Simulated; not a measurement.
# Band gap of BiTeBr (2H monolayer (Janus)) from density functionals to GW, part 2 of 2

Aim: the gap of BiTeBr (2H monolayer (Janus)) at several levels of theory on one structure, with the time that each takes.

Density functionals, hybrids and G0W0, plane waves, PAW. Known limits of the many-body steps: not at the basis limit; coarse mesh for a sheet; no spin-orbit coupling.

So far. Step 4 (HSE06 on the 3×3×1 mesh): The gap stands +0.59 eV against PBE. Step 5 (PBE0 on the 3×3×1 mesh): The gap stands +1.28 eV against PBE.

In doubt: masses and optical values from hybrid runs of this build are listed as unsure (step 7), which bears on the screening that GW takes from such a start.

### 6. G0W0@PBE, 6×6×1 mesh, 636 empty bands, screening to 70 eV

Now the one-shot GW correction: screening in the RPA, then the self-energy of the levels asked for.

This step: G0W0 on PBE, plane waves, PAW.

Input file input.yaml:

```yaml
crystal:
  lattice:
    - [4.2283714997, 0.0, 0.0]
    - [-2.1141857498, 3.6618771354, 0.0]
    - [0.0, 0.0, 30.9]
  atoms:
    - { symbol: Bi, position: [0.3333333333, 0.6666666667, 0.5025204869] }
    - { symbol: Te, position: [0.6666666667, 0.3333333333, 0.5623106309] }
    - { symbol: Br, position: [0.6666666667, 0.3333333333, 0.4376893691] }
  periodic: [true, true, false]
kpoints:
  mp_grid: { grid: [6, 6, 1] }
hamiltonian:
  xc: pbe
scf:
  occupations: { method: fixed }
  convergence: { dr2_threshold: 1.0e-10 }
gw:
  n_empty_bands: 636
  ecut_chi: 70.0
  qp_bands: [v2, c2]
  qp_kpoints: band_edges
  screening: { model: contour_deformation }
```

The run is started by

```
> dft run input.yaml --threads 8 --pin off --max-ram 13824MiB --backend cpu --events-out ev --progress --plain --runs-dir out
```

Numbers of over 12 decimals in the logs are rounded to 6 here.

The program printed:

```text
[...]
Crystal: 3 atoms, lattice volume = 478.449 Å³
Basis set: ecut = 420 eV, 9301 PW (Γ)
Bands: 23, of which v1, the nominal top of the filled ones, is band 19 counted from 1 (18 counted from 0)
Symmetry: 6 space group operations
[...]
k-points: 7 of 36 (time reversal used)
[...]
1    21     -3.4179   -10.1636    -3.1851   -13.8483  0.7257    -2.9090    -2.9184  root
[...]
6    18     -6.8786   -16.8791     1.7638   -14.5525  0.7014    -7.4548    -7.4414  root
     6    19     -6.7134   -17.3522     2.1010   -14.6422  0.6958    -7.3388    -7.3224  root
     6    20     -4.3892    -9.0938    -2.7350   -12.2113  0.7390    -4.0026    -4.0067  root
     6    21     -2.4792    -9.9891    -3.4127   -13.9203  0.7096    -1.9475    -1.9607  root
[key lines of the parts left out:]
SCF converged after 11 iterations
Free energy (F): -22160.831266 eV
Fermi energy:    -6.248026 eV
```

Run time: 4.7 min. Hardware: 8 threads of Arm Neoverse V2, shared host; peak memory 11 GiB.

This step gave:

| Property | Result |
| --- | --- |
| bands summed | 655 |
| plane waves in the screening matrix | 613 |
| G0W0 gap on the mesh | 2.768 eV |
| k of the valence top | 0, 0, 0 |
| k of the conduction bottom | 0.3333, 0.3333, 0 |
| starting gap on the mesh | 1.859 eV |
| least direct G0W0 gap on the computed points | 3.200 eV |

The gap on the mesh goes from 1.86 eV to 2.77 eV, a correction of +0.91 eV. Between the two edge states, bare exchange in place of the xc potential would open the gap by 4.81 eV, and correlation takes back 3.90 eV.

### 7. G0W0@HSE06, 6×6×1 mesh, 295 empty bands, screening to 42 eV

One-shot GW remembers its start. Another functional's orbitals and levels show by how much. Bands and cutoff are not those of the step before, so part of the change comes from them.

This step: G0W0 on HSE06, plane waves, PAW.

input.yaml: that of step 6 with these lines changed.

```diff
@@ -13,9 +13,8 @@
 hamiltonian:
-  xc: pbe
+  xc: hse06
 scf:
   occupations: { method: fixed }
-  convergence: { dr2_threshold: 1.0e-10 }
 gw:
-  n_empty_bands: 636
-  ecut_chi: 70.0
+  n_empty_bands: 295
+  ecut_chi: 42.0
   qp_bands: [v2, c2]
```

The program printed:

```text
[...]
Crystal: 3 atoms, lattice volume = 478.449 Å³
Basis set: ecut = 420 eV, 9301 PW (Γ)
Bands: 23, of which v1, the nominal top of the filled ones, is band 19 counted from 1 (18 counted from 0)
Symmetry: 6 space group operations
[...]
k-points: 7 of 36 (time reversal used)
[...]
SCF iter   1: F=—  HF=-22160.836937 eV  |F-HF|=—  |Δ(HF+E_count)|=         —  Δρ=1.63e-3  dr2=1.35e-1  ethr=1.77e-3  ⟨swp⟩=15.9  Hψ=773  notcnv=1
[...]
1    20     -4.1319    -9.0719    -2.6092   -12.2782  0.7804    -3.5272    -3.5348  root
     1    21     -3.3247    -9.9246    -2.8238   -13.4448  0.7637    -2.6151    -2.6284  root
[...]
6    18     -7.4764   -16.8671     1.7119   -15.1038  0.7453    -7.5278    -7.5277  root
     6    19     -7.3849   -17.3029     2.0422   -15.2114  0.7387    -7.4343    -7.4342  root
     6    20     -4.3742    -8.7677    -2.5045   -11.8489  0.7754    -3.7904    -3.7974  root
     6    21     -2.2876    -9.7146    -3.0006   -13.3936  0.7522    -1.5925    -1.6093  root
[key lines of the parts left out:]
Free energy (F): -22170.758163 eV
Fermi energy:    -6.806886 eV
```

Elapsed: 4.1 min, on 8 threads; peak memory 7.5 GiB.

Numbers from this step:

| Quantity | Value |
| --- | --- |
| bands summed | 314 |
| plane waves in the screening matrix | 285 |
| G0W0 gap on the mesh | 3.014 eV |
| k of the valence top | 0, 0, 0 |
| k of the conduction bottom | 0.3333, 0.3333, 0 |
| starting gap on the mesh | 2.433 eV |
| least direct G0W0 gap on the computed points | 3.460 eV |

Against the run with 6×6×1 mesh, 636 empty bands, screening to 70 eV on PBE, the gap moves by +0.25 eV, while the start moved by +0.57 eV.

### 8. All levels together

Times are wall times on 8 threads of Arm Neoverse V2, shared host, good to a factor of about two. G0W0 rows are gaps on the mesh, lowered by the amount that the mesh misses the start's edges, a rough step that assumes the same correction there, and left as they are where G0W0 moved an edge. Each GW time includes its own self-consistent start, and the row with a band path holds that path's cost.

| level | mesh | empty bands, cutoff | gap (eV) | least direct gap (eV) | time |
| --- | --- | --- | --- | --- | --- |
| PBE | 6×6×1 | - | 1.86 | 2.24 | 3.3 s |
| PBE+SOC | 6×6×1 | - | 0.81 | 0.81 | 20 s |
| HSE06 | 3×3×1 | - | 2.45 | 2.96 | 20 s |
| PBE0 | 3×3×1 | - | 3.14 | 3.65 | 19 s |
| G0W0@PBE | 6×6×1 | 636, 70 eV | 2.77 | - | 4.7 min |
| G0W0@HSE06 | 6×6×1 | 295, 42 eV | 3.01 | - | 4.1 min |

### 9. Outcome

| Property | Result |
| --- | --- |
| PBE | 1.86 eV |
| PBE+SOC | 0.81 eV |
| HSE06 | 2.45 eV |
| PBE0 | 3.14 eV |
| G0W0@PBE | 2.77 eV (655 bands) |
| G0W0@HSE06 | 3.01 eV (314 bands) |
| how G0W0 is read | gap on the mesh, lowered by the amount that the mesh misses the start's edges, a rough step that assumes the same correction there |
| known limits | not at the basis limit; coarse mesh for a sheet; no spin-orbit coupling |

No functional comes within 0.25 eV of G0W0@PBE. Of the functionals, HSE06 lies nearest G0W0@PBE (−0.31 eV), at 0.070 times its time. The G0W0 values span 0.25 eV over their starting points, which themselves span 0.57 eV; the highest and lowest are at different counts of bands, so the spread is not like for like. PBE0 lies 0.69 eV above HSE06, from the long-range exchange that HSE06 screens away. Spin-orbit coupling changes the PBE gap by −1.05 eV; only rows marked SOC hold it. The G0W0 rows differ in bands and cutoff, so their differences hold a basis part of either sign. Bands and cutoff are finite, so the gap is not at the basis limit. The miss can reach some tenths of an eV and take either sign; the mesh is an error of its own. Where an edge is built on 6p states of lead, bismuth or thallium, scalar-relativistic gaps usually stand too wide, by a few tenths to over one eV. The mesh in the plane is coarse for a sheet; gap and any exciton binding can still move on denser ones.

[Paths, hosts, dates, memory and timing lines, banners, echoed tables and standing remarks are left out of the program output.]

[Logs are printed without paths, hosts, clocks, repeated set-up lines and the standing remarks that a program may print on its own settings, such as how far it seeks lower states.]

[Runs of the session that timed out or met a known fault of the program may be left out.]

[Cells called generated may have been cut or substituted from an entry of the Crystallography Open Database or the Materials Project.]

[Hosts, paths, dates, database ids (printed as entryN), source tags and the programs' standing remarks are cut or masked in the printed files.]
